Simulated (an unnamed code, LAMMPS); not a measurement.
# Glassy nearly rigid 61SiO2-11SrO-15BaO-13ZnO (mol %) at 1500 K (120 atoms): cheaper and dearer calculations compared, part 2 of 4

Aim: see how far forces, energy, pressure and gap of glassy nearly rigid 61SiO2-11SrO-15BaO-13ZnO (mol %) at 1500 K (120 atoms) move when the settings change, and what each change costs. A setting counts as converged where the r.m.s. difference of forces stays under 1 % of the r.m.s. force.

unnamed code; Kohn-Sham DFT, PBE, PAW (set soft_2), plane waves.

The cell: 28 Si, 5 Sr, 7 Ba, 6 Zn and 74 O. The starting topology of bonds comes from the classical model. Only the Γ point is sampled in the main run, in a cell whose shortest periodic width is 12 Å. The levels lack spin–orbit coupling.

So far. Step 4 (Functional revPBE): Forces differ from the reference by 61 meV/Å r.m.s., 2.0 % of their size; the pressure by +2.3 GPa and the gap by +0.13 eV.

**5. Support functions high**

With localised support functions most steps grow linearly with size, though the diagonalisation grows faster unless the density matrix is cut; this run measures error and cost at this size.

This step: Kohn-Sham DFT, PBE, PAW (set soft_2), localised support functions (high) (unnamed code).

File input.yaml:

```yaml
crystal:
  lattice:
    - [12.2684, 0.0, 0.0]
    - [0.0, 12.2684, 0.0]
    - [0.0, 0.0, 12.2684]
  atoms:
    [... the 120 atom lines of step 3 ...]
kpoints:
  mp_grid: { grid: [1, 1, 1] }
hamiltonian:
  xc: pbe
scf:
  occupations: { method: fermi_dirac, width: 0.129 }
  eigensolver: { kind: { support_functions: { accuracy: high } } }
  max_iter: 150
output:
  forces: true
  stress: true
  populations: true
  dos:
    method: { smearing: { sigma: 0.08 } }
    de: 0.1
    projected: { site_lists: { Ba: [Ba], O: [O], Si: [Si], Sr: [Sr], Zn: [Zn] } }
  eigenvalues: true
```

On the command line:

```
dft run input.yaml --threads 4 --pin off --max-ram 15872MiB --backend cpu --events-out ev --progress --plain --runs-dir out
```

Numbers of over 12 decimals in the logs are rounded to 6 here.

The log of the run:

```text
Warning: scf.eigensolver.kind.support_functions: disabling space-group detection — the functions' gradient is summed over unrotated k-points, so no spatial operation reduces the k-mesh or symmetrises the density; time reversal is kept, so that k and −k are solved as one point where they differ and the mesh holds both, and exact exchange and, on two spinor components, a DFT+U term hold to it where the run has them: [...]
Warning: basis.ecutwfc = 631 eV, auto-derived: no grid that the accuracy of the support functions lays serves the files at the lower one that their records recommend; a deck with other species or settings can derive another value
settings of this run that can trade accuracy for cost: scf.eigensolver.kind.support_functions [...]
band count auto-derived: 456 (N_el = 748.0; filled up to band 374; 449 by the electrons, moments and atoms)
Engine: dft, aarch64-unknown-linux-gnu
Pseudopotentials: kind: paw
Pseudopotential: Si, paw, valence charge 4, recommended cutoff 420 eV (normal), Si.paw
Pseudopotential: Sr, paw, valence charge 10, recommended cutoff 420 eV (normal), Sr.paw
Pseudopotential: Ba, paw, valence charge 10, recommended cutoff 420 eV (normal), Ba.paw
Pseudopotential: Zn, paw, valence charge 12, recommended cutoff 420 eV (normal), Zn.paw
Pseudopotential: O, paw, valence charge 6, recommended cutoff 420 eV (normal), O.paw
[... 5 lines on functional and potentials left out ...]
Error: memory limit exceeded: the `scf loop` phase needs 17.89 GiB against the 14.40 GiB that it is held to where no share of the host's memory is typed; largest carriers: support functions 12.76 GiB, kept support functions 2.29 GiB, density mixer 0.92 GiB, ion tables 0.73 GiB, unmodelled-tail allowance 0.36 GiB; [...]
with nothing else changed it takes a maximum of at least 17.89 GiB under --max-ram-frac 1.00, with less than a tenth to spare: with no share typed a phase like this one is refused past 0.8 of the host's memory or its container's limit; a typed one leaves it held to its cap (--max-ram SIZE) and to the memory that is free; [...]
```

The job ended after 9.2 s (4 threads of Arm Neoverse V2, shared host; peak memory 0.7 GiB).

The run ended with an error.

The program's message: “Error: memory limit exceeded: the `scf loop` phase needs 17.89 GiB against the 14.40 GiB that it is held to where no share of the host's memory is typed; largest carriers: support functions 12.76 GiB, …”

**6. Support functions high**

After the refusal for memory the run is tried again with basis.xc_grid typed, in the hope of saving memory. Against the reference, the basis becomes support functions and the exchange-correlation grid changes.

Edit input.yaml of step 5 so:

```diff
@@ -24 +24,3 @@
   eigenvalues: true
+basis:
+  xc_grid: 1
```

The log of the run:

```text
Warning: scf.eigensolver.kind.support_functions: disabling space-group detection — the functions' gradient is summed over unrotated k-points, so no spatial operation reduces the k-mesh or symmetrises the density; time reversal is kept, so that k and −k are solved as one point where they differ and the mesh holds both, and exact exchange and, on two spinor components, a DFT+U term hold to it where the run has them: [...]
Warning: basis.ecutwfc = 631 eV, auto-derived: no grid that the accuracy of the support functions lays serves the files at the lower one that their records recommend; a deck with other species or settings can derive another value
Warning: support functions under the default level of basis.xc_grid: at basis.xc_grid: 1 exchange and correlation are summed on fewer points, where forces can miss the bounds of the functions' level; take no difference of energies between a run at 1 and one at another level, and run at basis.xc_grid: [...]
settings of this run that can trade accuracy for cost: scf.eigensolver.kind.support_functions [...]
band count auto-derived: 456 (N_el = 748.0; filled up to band 374; 449 by the electrons, moments and atoms)
Engine: dft, aarch64-unknown-linux-gnu
Pseudopotentials: kind: paw
Pseudopotential: Si, paw, valence charge 4, recommended cutoff 420 eV (normal), Si.paw
Pseudopotential: Sr, paw, valence charge 10, recommended cutoff 420 eV (normal), Sr.paw
Pseudopotential: Ba, paw, valence charge 10, recommended cutoff 420 eV (normal), Ba.paw
Pseudopotential: Zn, paw, valence charge 12, recommended cutoff 420 eV (normal), Zn.paw
Pseudopotential: O, paw, valence charge 6, recommended cutoff 420 eV (normal), O.paw
[... 5 lines on functional and potentials left out ...]
Error: memory limit exceeded: the `scf loop` phase needs 17.83 GiB against the 14.40 GiB that it is held to where no share of the host's memory is typed; largest carriers: support functions 12.76 GiB, kept support functions 2.29 GiB, density mixer 0.92 GiB, iteration grids 0.50 GiB, ion tables 0.49 GiB; [...]
with nothing else changed it takes a maximum of at least 17.84 GiB under --max-ram-frac 1.00, with less than a tenth to spare: with no share typed a phase like this one is refused past 0.8 of the host's memory or its container's limit; a typed one leaves it held to its cap (--max-ram SIZE) and to the memory that is free; [...]
```

Elapsed: 9.2 s, on 4 threads; peak memory 0.71 GiB.

The run ended with an error.

The program's message: “Error: memory limit exceeded: the `scf loop` phase needs 17.83 GiB against the 14.40 GiB that it is held to where no share of the host's memory is typed; largest carriers: support functions 12.76 GiB, …”

**7. Cutoff 200 eV**

The basis is cut, and this run measures the price in accuracy. It goes from 420 to 200 eV.

This step: Kohn-Sham DFT, PBE, PAW (set soft_2), plane waves (unnamed code).

input.yaml, the sections that differ from step 6:

```yaml
scf:
  occupations: { method: fermi_dirac, width: 0.129 }
output:
  forces: true
  stress: true
  populations: true
  dos:
    method: { smearing: { sigma: 0.15 } }
    de: 0.1
    projected: { site_lists: { Ba: [Ba], O: [O], Si: [Si], Sr: [Sr], Zn: [Zn] } }
  eigenvalues: true
basis:
  ecutwfc: "200 eV"
# crystal, kpoints, hamiltonian: as in step 6
```

The log of the run:

```text
Warning: basis.ecutwfc = 200 eV is below the records' recommended 420 eV, and the density's cutoff is lower with it unless basis.ecutrho_ratio is high enough to keep the records' density cutoff: compare with a run at a higher cutoff
[...]
Crystal: 120 atoms, lattice volume = 1846.562 Å³
Basis set: ecut = 200 eV, 11837 PW (Γ), exchange–correlation on 120×120×120 points (8 copies of the dense FFT grid, shifted against one another)
Bands: 500, of which v1, the nominal top of the filled ones, is band 374 counted from 1 (373 counted from 0)
Symmetry: 1 space group operations
[...]
k-points: 1
[...]
SCF iter   1: F=—  HF=-138686.218902 eV  |F-HF|=—  |Δ(HF+E_count)|=         —  Δρ=1.27e-1  dr2=1.24e2  ethr=1.77e-3  ⟨swp⟩=7.0  Hψ=2368  notcnv=0  defer=65
[...]
SCF iter  13: F=-138637.595648 eV  HF=-138637.595648 eV  |F-HF|=1.67e-8  |Δ(HF+E_count)|=   5.11e-8  Δρ=1.42e-6  dr2=3.57e-8  ethr=1.34e-11  ⟨swp⟩=16.0  Hψ=2777  notcnv=0
SCF 1 converged in 13 iterations: F = -138637.595648 eV  dr2 = 3.57e-8
[...]
SCF converged after 13 iterations
Free energy (F): -138637.595648 eV
[...]
Internal energy: -138637.555338 eV  (E = F + TS)
E sigma→0 (E₀):  -138637.575493 eV
Entropy (-TS):   -0.040310 eV (-0.336 meV/atom)
Fermi energy:    6.127159 eV
[...]
--- Forces (eV/Å), atoms counted from 1 ---
  atom   1  Si    -0.84279822    -2.13934115    -0.11238770
  atom   2  Si     2.98440999    -3.85035349    -3.46576228
  atom   3  Si     3.06656751    -4.62402272     6.79114346
  atom   4  Si     1.89451204    -5.88935063    -3.82965970
  atom   5  Si    -1.37199921    -1.76134933     0.05330553
  atom   6  Si     1.52417337     1.95539367     1.09699970
  atom   7  Si    -1.95683381     1.77449701    -3.16463201
  atom   8  Si     0.49452301     1.56357190     1.77486925
  atom   9  Si    -3.92280195     6.75197550     2.76729950
  atom  10  Si    -0.83458981    -3.44524941     3.41170374
  atom  11  Si     0.56378855    -2.73011924    -4.14084245
  atom  12  Si    -0.35942176     2.21346897    -3.24260682
  atom  13  Si     0.03017999     0.59886888    -2.79590368
  atom  14  Si    -4.41755899     0.75816435     2.72031439
[...]
atom 119  O      0.17752097     0.33574823    -0.31005214
  atom 120  O      1.71543777    -0.83602540    -0.26542082
  max |Σ_I F_I| component: 1.88e-3 eV/Å
--- Stress (GPa, compression-positive) ---
        7.784770       0.787468       1.117153
        0.787467       7.794594      -0.250386
        1.117152      -0.250390       7.449031
  P = ⅓ Tr σ = 7.6761 GPa (76.761 kbar)
--- Band table (eV) ---
[...]
--- Löwdin populations: 120 sites ---
  site symbol       q [e]
     0     Si      2.3862
     1     Si      2.2105
     2     Si      2.2921
[...]
119      O      6.8317
  spilling = 0.011265 (of n_electrons = 748.000000)
```

It took 20 s on 4 threads; peak memory 1.3 GiB.

The program notes that the cutoff lies under the one recommended for these potentials.

Forces differ from the reference by 513 meV/Å r.m.s., 17 % of their size, far over a tolerance of 1 %; the energy by +4478 meV/atom, the pressure by +1.7 GPa and the gap by -0.16 eV. The setting is coarser than the default on purpose.

**8. K-mesh 2×2×2**

Large cells are often run on few k-points; this run checks whether the reference had enough.

input.yaml, the sections that differ from step 7:

```yaml
kpoints:
  mp_grid: { grid: [2, 2, 2] }
output:
  forces: true
  stress: true
  populations: true
  dos:
    method: { smearing: { sigma: 0.1 } }
    de: 0.1
    projected: { site_lists: { Ba: [Ba], O: [O], Si: [Si], Sr: [Sr], Zn: [Zn] } }
  eigenvalues: true
# crystal, hamiltonian, scf: as in step 7
# basis: removed
```

The log of the run:

```text
[...]
Crystal: 120 atoms, lattice volume = 1846.562 Å³
Basis set: ecut = 420 eV, 36137 PW (Γ), exchange–correlation on 180×180×180 points (8 copies of the dense FFT grid, shifted against one another)
Bands: 500, of which v1, the nominal top of the filled ones, is band 374 counted from 1 (373 counted from 0)
Symmetry: 1 space group operations
[...]
k-points: 8
[...]
SCF iter   1: F=—  HF=-139175.038774 eV  |F-HF|=—  |Δ(HF+E_count)|=         —  Δρ=3.02e-3  dr2=3.03e-1  ethr=1.77e-3  ⟨swp⟩=8.0  Hψ=20644  notcnv=0  defer=500
[...]
SCF iter   9: F=—  HF=-139175.003580 eV  |F-HF|=—  |Δ(HF+E_count)|=   9.03e-7  Δρ=3.84e-6  dr2=2.96e-7  ethr=3.46e-10  ⟨swp⟩=2.0  Hψ=5504  notcnv=0  defer=520
SCF iter  10: F=-139175.003580 eV  HF=-139175.003580 eV  |F-HF|=2.33e-10  |Δ(HF+E_count)|=   2.25e-7  Δρ=2.27e-6  dr2=9.13e-8  ethr=1.34e-11  ⟨swp⟩=18.0  Hψ=26029  notcnv=0
SCF 1 converged in 10 iterations: F = -139175.003580 eV  dr2 = 9.13e-8
[...]
SCF converged after 10 iterations
Free energy (F): -139175.003580 eV
[...]
Internal energy: -139174.987192 eV  (E = F + TS)
E sigma→0 (E₀):  -139174.995386 eV
Entropy (-TS):   -0.016388 eV (-0.137 meV/atom)
Fermi energy:    6.188312 eV
[...]
Σ components = -139175.003580   (vs F -139175.003580, Δ=0.00e0)
--- Forces (eV/Å), atoms counted from 1 ---
  atom   1  Si    -0.92245215    -2.78373062     0.26228483
  atom   2  Si     3.70270483    -4.36403230    -4.06603289
  atom   3  Si     3.69555733    -4.76455623     7.96981891
  atom   4  Si     2.09302805    -7.02696814    -4.47597838
[...]
atom 120  O      1.74727072    -0.41993083    -0.02685869
  max |Σ_I F_I| component: 9.01e-5 eV/Å
--- Stress (GPa, compression-positive) ---
        5.859703       0.808413       0.804526
        0.808414       6.030272      -0.366372
        0.804526      -0.366370       5.905597
  P = ⅓ Tr σ = 5.9319 GPa (59.319 kbar)
--- Band table (eV; the first three rows and the last of 8) ---
[...]
--- Löwdin populations: 120 sites ---
  site symbol       q [e]
     0     Si      2.4594
     1     Si      2.2758
     2     Si      2.3700
[...]
119      O      6.7806
  spilling = 0.013484 (of n_electrons = 748.000000)
```

It took 6.6 min on 4 threads; peak memory 12 GiB.

The program notes that it cut back its work space to fit the memory limit.

Forces differ from the reference by 1.9 meV/Å r.m.s., 0.065 % of their size, well within a tolerance of 1 %; the energy by -0.28 meV/atom and the gap by -0.0057 eV. It took 6.6 min and 10 cycles; the reference's time can't be set against it, since the two runs asked for unlike analyses.

**9. Cutoff 300 eV**

The basis is cut, and this run measures the price in accuracy. It goes from 420 to 300 eV.

input.yaml, the sections that differ from step 8:

```yaml
kpoints:
  mp_grid: { grid: [1, 1, 1] }
output:
  forces: true
  stress: true
  populations: true
  dos:
    method: { smearing: { sigma: 0.15 } }
    de: 0.1
    projected: { site_lists: { Ba: [Ba], O: [O], Si: [Si], Sr: [Sr], Zn: [Zn] } }
  eigenvalues: true
basis:
  ecutwfc: "300 eV"
# crystal, hamiltonian, scf: as in step 8
```

The log of the run:

```text
[...]
Crystal: 120 atoms, lattice volume = 1846.562 Å³
Basis set: ecut = 300 eV, 21879 PW (Γ), exchange–correlation on 144×144×144 points (8 copies of the dense FFT grid, shifted against one another)
Bands: 500, of which v1, the nominal top of the filled ones, is band 374 counted from 1 (373 counted from 0)
Symmetry: 1 space group operations
[...]
k-points: 1
[...]
SCF iter   1: F=—  HF=-139141.672253 eV  |F-HF|=—  |Δ(HF+E_count)|=         —  Δρ=1.62e-2  dr2=1.39e0  ethr=1.77e-3  ⟨swp⟩=8.0  Hψ=2626  notcnv=0  defer=64
[...]
SCF iter  11: F=-139141.674115 eV  HF=-139141.674115 eV  |F-HF|=1.39e-8  |Δ(HF+E_count)|=   6.05e-8  Δρ=1.51e-6  dr2=3.92e-8  ethr=1.34e-11  ⟨swp⟩=18.0  Hψ=2782  notcnv=0
SCF 1 converged in 11 iterations: F = -139141.674115 eV  dr2 = 3.92e-8
[...]
SCF converged after 11 iterations
Free energy (F): -139141.674115 eV
[...]
Internal energy: -139141.650971 eV  (E = F + TS)
E sigma→0 (E₀):  -139141.662543 eV
Entropy (-TS):   -0.023144 eV (-0.193 meV/atom)
Fermi energy:    6.126827 eV
[...]
--- Forces (eV/Å), atoms counted from 1 ---
  atom   1  Si    -0.92791183    -2.77795376     0.26309645
  atom   2  Si     3.76869950    -4.44479397    -4.05479792
  atom   3  Si     3.72778640    -4.66925122     7.92737288
  atom   4  Si     2.13697071    -7.00368011    -4.42944555
  atom   5  Si    -2.07063266    -2.16103758    -0.53408932
  atom   6  Si     1.77667539     2.24982978     1.79412130
  atom   7  Si    -2.30452529     2.19241285    -3.57516462
  atom   8  Si     0.84482217     1.84042371     2.11525935
  atom   9  Si    -4.01602284     7.83643728     3.64587233
  atom  10  Si    -1.39440801    -3.72923836     4.00001868
  atom  11  Si     0.69200597    -3.82800638    -4.64802921
  atom  12  Si    -0.49751858     2.61052085    -4.05304869
  atom  13  Si     0.30336655     0.61866345    -3.36221516
  atom  14  Si    -5.39008422    -0.39018496     2.71735034
[...]
atom 119  O      0.19389378     0.12598475    -0.66147584
  atom 120  O      1.75603217    -0.39185400    -0.02015138
  max |Σ_I F_I| component: 1.33e-4 eV/Å
--- Stress (GPa, compression-positive) ---
        5.785780       0.805766       0.734617
        0.805767       5.933696      -0.390187
        0.734617      -0.390185       5.836337
  P = ⅓ Tr σ = 5.8519 GPa (58.519 kbar)
--- Band table (eV) ---
[...]
--- Löwdin populations: 120 sites ---
  site symbol       q [e]
     0     Si      2.4455
     1     Si      2.2618
     2     Si      2.3560
[...]
119      O      6.7930
  spilling = 0.012756 (of n_electrons = 748.000000)
```

Elapsed: 26 s, on 4 threads; peak memory 1.9 GiB; 1.7 min of CPU time.

Forces differ from the reference by 43 meV/Å r.m.s., 1.5 % of their size, over a tolerance of 1 %; the energy by +277 meV/atom, the pressure by -0.078 GPa and the gap by -0.0062 eV. The setting is coarser than the default on purpose.

**10. Functional PBEsol**

PBEsol restores the gradient expansion of exchange for slowly varying densities and usually gives shorter bonds in solids than PBE.

This step: Kohn-Sham DFT, PBEsol, PAW (set soft_2), plane waves (unnamed code).

Edit input.yaml of step 9 so:

```diff
@@ -10,3 +10,3 @@
 hamiltonian:
-  xc: pbe
+  xc: pbesol
 scf:
@@ -22,3 +22 @@
   eigenvalues: true
-basis:
-  ecutwfc: "300 eV"
```

The log of the run:

```text
[...]
Crystal: 120 atoms, lattice volume = 1846.562 Å³
Basis set: ecut = 420 eV, 36137 PW (Γ), exchange–correlation on 180×180×180 points (8 copies of the dense FFT grid, shifted against one another)
Bands: 500, of which v1, the nominal top of the filled ones, is band 374 counted from 1 (373 counted from 0)
Symmetry: 1 space group operations
[...]
k-points: 1
[...]
SCF iter   1: F=—  HF=-137190.712228 eV  |F-HF|=—  |Δ(HF+E_count)|=         —  Δρ=1.15e-2  dr2=2.04e0  ethr=1.77e-3  ⟨swp⟩=8.0  Hψ=2591  notcnv=0  defer=64
[...]
SCF iter  10: F=—  HF=-137190.168510 eV  |F-HF|=—  |Δ(HF+E_count)|=   9.54e-7  Δρ=2.77e-6  dr2=1.72e-7  ethr=1.32e-10  ⟨swp⟩=2.0  Hψ=720  notcnv=0  defer=93
SCF iter  11: F=-137190.168510 eV  HF=-137190.168510 eV  |F-HF|=7.33e-9  |Δ(HF+E_count)|=   2.34e-7  Δρ=2.00e-6  dr2=6.92e-8  ethr=1.34e-11  ⟨swp⟩=18.0  Hψ=3750  notcnv=0
SCF 1 converged in 11 iterations: F = -137190.168510 eV  dr2 = 6.92e-8
[...]
SCF converged after 11 iterations
Free energy (F): -137190.168510 eV
[...]
Internal energy: -137190.145321 eV  (E = F + TS)
E sigma→0 (E₀):  -137190.156916 eV
Entropy (-TS):   -0.023189 eV (-0.193 meV/atom)
Fermi energy:    5.999029 eV
[...]
Σ components = -137190.168510   (vs F -137190.168510, Δ=0.00e0)
--- Forces (eV/Å), atoms counted from 1 ---
  atom   1  Si    -0.87896313    -2.80920938     0.28768547
  atom   2  Si     3.70915365    -4.33904875    -4.05692924
  atom   3  Si     3.68343434    -4.72706475     7.99193203
  atom   4  Si     2.05847911    -7.02361912    -4.44244111
[...]
atom 120  O      1.77720373    -0.31707696    -0.01026844
  max |Σ_I F_I| component: 1.32e-4 eV/Å
--- Stress (GPa, compression-positive) ---
        2.920750       0.799839       0.763776
        0.799839       3.083790      -0.370261
        0.763775      -0.370260       3.060874
  P = ⅓ Tr σ = 3.0218 GPa (30.218 kbar)
--- Band table (eV) ---
[...]
--- Löwdin populations: 120 sites ---
  site symbol       q [e]
     0     Si      2.4857
     1     Si      2.3014
     2     Si      2.3965
[...]
119      O      6.7667
  spilling = 0.013807 (of n_electrons = 748.000000)
```

Elapsed: 43 s, on 4 threads; peak memory 2.9 GiB; 2.8 min of CPU time.

Forces differ from the reference by 70 meV/Å r.m.s., 2.4 % of their size; the pressure by -2.9 GPa and the gap by -0.0096 eV.

[end of part 2 of 4]

[Logs are printed without paths, hosts, clocks, repeated set-up lines and the standing remarks that a program may print on its own settings, such as how far it seeks lower states.]

[Hosts, paths, dates, database ids (printed as entryN), source tags and the programs' standing remarks are cut or masked in the printed files.]
